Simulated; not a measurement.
# A defect in a wire: AlAs wire along [110], 2 atoms a period, H-terminated, Cu and Cu in place of neighbours As and Al, part 2 of 4

What does the defect do to the conductance?

DFT PBE, plane waves, PAW; relaxation of a wire's period (the session's first sound run).

So far. Step 2 (Relaxing the period): The cell's length comes to 4.211 Å with spin left out.

**3. The perfect wire**

This step: DFT PBE, plane waves, PAW; channels and complex bands of a perfect wire.

At the relaxed period the Bloch states of the perfect wire are found at each energy: those that move forward count the open channels, and those that decay describe how a disturbance dies away inside the wire itself. An energy step of 0.035 eV is under the 0.039 eV that the program asks for its thermal average at 300 K.

Input file input.yaml:

```yaml
crystal:
  lattice:
    - [10.034, 0.0, 0.0]
    - [0.0, 9.364, 0.0]
    - [0.0, 0.0, 4.2107762006]
  atoms:
    - { symbol: H, position: [0.348032422, 0.349565442, 0.0] }
    - { symbol: Al, position: [0.422465885, 0.499989282, 0.0] }
    - { symbol: As, position: [0.561290216, 0.499989282, 0.5] }
    - { symbol: H, position: [0.660639932, 0.378137936, 0.5] }
    - { symbol: H, position: [0.660639932, 0.621840627, 0.5] }
    - { symbol: H, position: [0.348032422, 0.650413122, 0.0] }
kpoints:
  mp_grid: { grid: [1, 1, 19] }
scf:
  occupations: { method: fermi_dirac, width: 0.05 }
hamiltonian:
  xc: pbe
output:
  transmission:
    e_range: [-1.26, 1.26]
    de: 0.035
    kmesh: [1, 1]
    reduced_basis: true
    leads: [[0, 0]]
basis:
  ecutwfc: "350 eV"
```

Run with:

```
$ dft run input.yaml --threads 4 --pin off --max-ram 16384MiB --backend cpu --events-out ev --progress --plain --runs-dir out
```

Numbers of over 12 decimals in the logs are rounded to 6 here.

Log:

```text
Warning: basis.ecutwfc = 350 eV is below the records' recommended 420 eV, and the density's cutoff is lower with it unless basis.ecutrho_ratio is high enough to keep the records' density cutoff: compare with a run at a higher cutoff
[...]
Crystal: 6 atoms, lattice volume = 395.638 Å³
Basis set: ecut = 350 eV, 5915 PW (Γ)
Bands: 17, of which v1, the nominal top of the filled ones, is band 11 counted from 1 (10 counted from 0)
Symmetry: 4 space group operations
[...]
k-points: 10 of 19
[...]
SCF iter   1: F=—  HF=-5456.626426 eV  |F-HF|=—  |Δ(HF+E_count)|=         —  Δρ=1.79e-3  dr2=3.45e-2  ethr=1.77e-3  ⟨swp⟩=6.9  Hψ=1101  notcnv=0
[...]
SCF iter   6: F=-5456.624884 eV  HF=-5456.624884 eV  |F-HF|=7.12e-8  |Δ(HF+E_count)|=   8.98e-7  Δρ=2.49e-6  dr2=1.97e-8  ethr=4.55e-10  ⟨swp⟩=8.9  Hψ=713  notcnv=0
SCF 1 converged in 6 iterations: F = -5456.624884 eV  dr2 = 1.97e-8
[...]
transmission: 5 of 30 steps passed
transmission: 10 of 30 steps passed
[...]
transmission: 30 of 30 steps passed
Second SCF, for the conductance: iteration 1, dr2 2.252e-8 eV
Second SCF, for the conductance: iteration 2, dr2 7.071e-9 eV
transmission: 5 of 30 steps passed
transmission: 10 of 30 steps passed
[...]
transmission: 30 of 30 steps passed
SCF converged after 6 iterations
Free energy (F): -5456.624884 eV
[...]
Internal energy: -5456.624884 eV  (E = F + TS)
E sigma→0 (E₀):  -5456.624884 eV
Fermi energy:    -2.856688 eV
[...]
--- Band table (eV; the first three rows and the last of 10) ---
  k-point 0: bands = [... 7 lower, -8.4508, -5.9212, -5.6564, -4.8572, -0.8774, 0.1994, 0.4119, 0.8811, ... 2 higher]
  k-point 1: bands = [... 7 lower, -8.4454, -5.9607, -5.6530, -4.9131, -0.7356, 0.1998, 0.4156, 0.8934, ... 2 higher]
  k-point 2: bands = [... 7 lower, -8.4301, -6.0843, -5.6439, -5.0409, -0.3528, 0.1979, 0.4249, 0.9349, ... 2 higher]
  k-point 9: bands = [... 7 lower, -8.2451, -7.3750, -5.5432, -5.5227, -0.0745, 0.3127, 1.1482, 1.4639, ... 2 higher]
--- Transmission ---
  basis      : 687 plane waves across, 5 finite elements along
  points     : 1, standing for a mesh of 1 x 1
  filling    : by a second SCF (2 iterations) under fermi_dirac of width 0.025852 eV on a mesh of 1 x 1 x 39, whose Fermi level is -2.861309 eV
  energies   : 73 from -1.260000 to 1.260000 eV about the Fermi level, 0.035000 eV apart; the leads are filled to 0.000000 eV, and channels, transmission and decay are at 0.000000 eV
  crystal 0  : H4Al1As1, at the sites [0, 0], period 4.2108 Å: whole cells are its period
    offset         : up to 0.0000 Å between an atom of the period and one for which it stands
    channels       : 0.000000e0 a spin
    conductance    : none, crystal 0 has no channel at the energies, or these end too early or step too widely for 300 K: set another output.transmission.e_range or a lower de, or, where they end at an eighth of basis.ecutwfc, a higher one
    slowest decay  : 0.2261 /Å at (0.0000, 0.0000)
```

The job ended after 57 s (4 threads of Arm Neoverse V1, shared host; peak memory 0.68 GiB; 3.1 min of CPU time).

Numbers from this step:

| Quantity | Value |
| --- | --- |
| channels at the energy nearest the Fermi level, one spin | 0 |
| slowest decay in the lead at the energy nearest the Fermi level | 0.2261 Å⁻¹ |
| band gap | 3.980 eV |

The open channels of the lead, one spin stays at 0 for energy from -1.26 to 1.26 eV.

The slowest values at each energy, most degenerate partners merged, listed up to 1.5 1/Å. The Im kz of the slowest decaying states by energy, zero at the Fermi level:

| energy (eV) | decay 1 (Å⁻¹) | decay 2 (Å⁻¹) | decay 3 (Å⁻¹) | decay 4 (Å⁻¹) |
| --- | --- | --- | --- | --- |
| -1.26 | 0.202 | 0.622 | 0.727 | 1.13 |
| -1.16 | 0.208 | 0.623 | 0.728 | 1.12 |
| -1.05 | 0.214 | 0.623 | 0.729 | 1.10 |
| -0.94 | 0.219 | 0.623 | 0.730 | 1.09 |
| -0.84 | 0.222 | 0.622 | 0.730 | 1.08 |
| -0.77 | 0.224 | 0.621 | 0.729 | 1.07 |
| -0.67 | 0.226 | 0.618 | 0.728 | 1.06 |
| -0.56 | 0.228 | 0.616 | 0.727 | 1.04 |
| -0.46 | 0.229 | 0.613 | 0.725 | 1.03 |
| -0.35 | 0.229 | 0.609 | 0.723 | 1.02 |
| -0.24 | 0.229 | 0.605 | 0.720 | 1.00 |
| -0.14 | 0.228 | 0.601 | 0.717 | 0.987 |
| -0.04 | 0.227 | 0.596 | 0.713 | 0.972 |
| 0.00 | 0.226 | 0.594 | 0.712 | 0.967 |
| 0.04 | 0.226 | 0.592 | 0.711 | 0.963 |
| 0.14 | 0.223 | 0.587 | 0.707 | 0.948 |
| 0.24 | 0.221 | 0.581 | 0.702 | 0.933 |
| 0.35 | 0.217 | 0.574 | 0.697 | 0.917 |
| 0.46 | 0.213 | 0.567 | 0.692 | 0.901 |
| 0.56 | 0.209 | 0.560 | 0.687 | 0.885 |
| 0.67 | 0.204 | 0.552 | 0.681 | 0.869 |
| 0.77 | 0.198 | 0.544 | 0.675 | 0.852 |
| 0.84 | 0.194 | 0.538 | 0.671 | 0.841 |
| 0.94 | 0.188 | 0.529 | 0.664 | 0.824 |
| 1.05 | 0.180 | 0.519 | 0.657 | 0.806 |
| 1.16 | 0.172 | 0.509 | 0.649 | 0.788 |
| 1.26 | 0.162 | 0.498 | 0.642 | 0.770 |

By hand: a barrier of this wire, of length L, would pass T ∝ exp(−2κL) at this energy; with κ = 0.226 Å⁻¹ one decade takes ln 10 / (2κ) = 5.09 Å.

At the computed energy nearest the Fermi level there are 0 channels a spin; the gap is 3.98 eV.

(Continued in part 3 of 4.)

[Logs are printed without paths, hosts, clocks, repeated set-up lines and the standing remarks that a program may print on its own settings, such as how far it seeks lower states.]

[Hosts, paths, dates, database ids (printed as entryN), source tags and the programs' standing remarks are cut or masked in the printed files.]
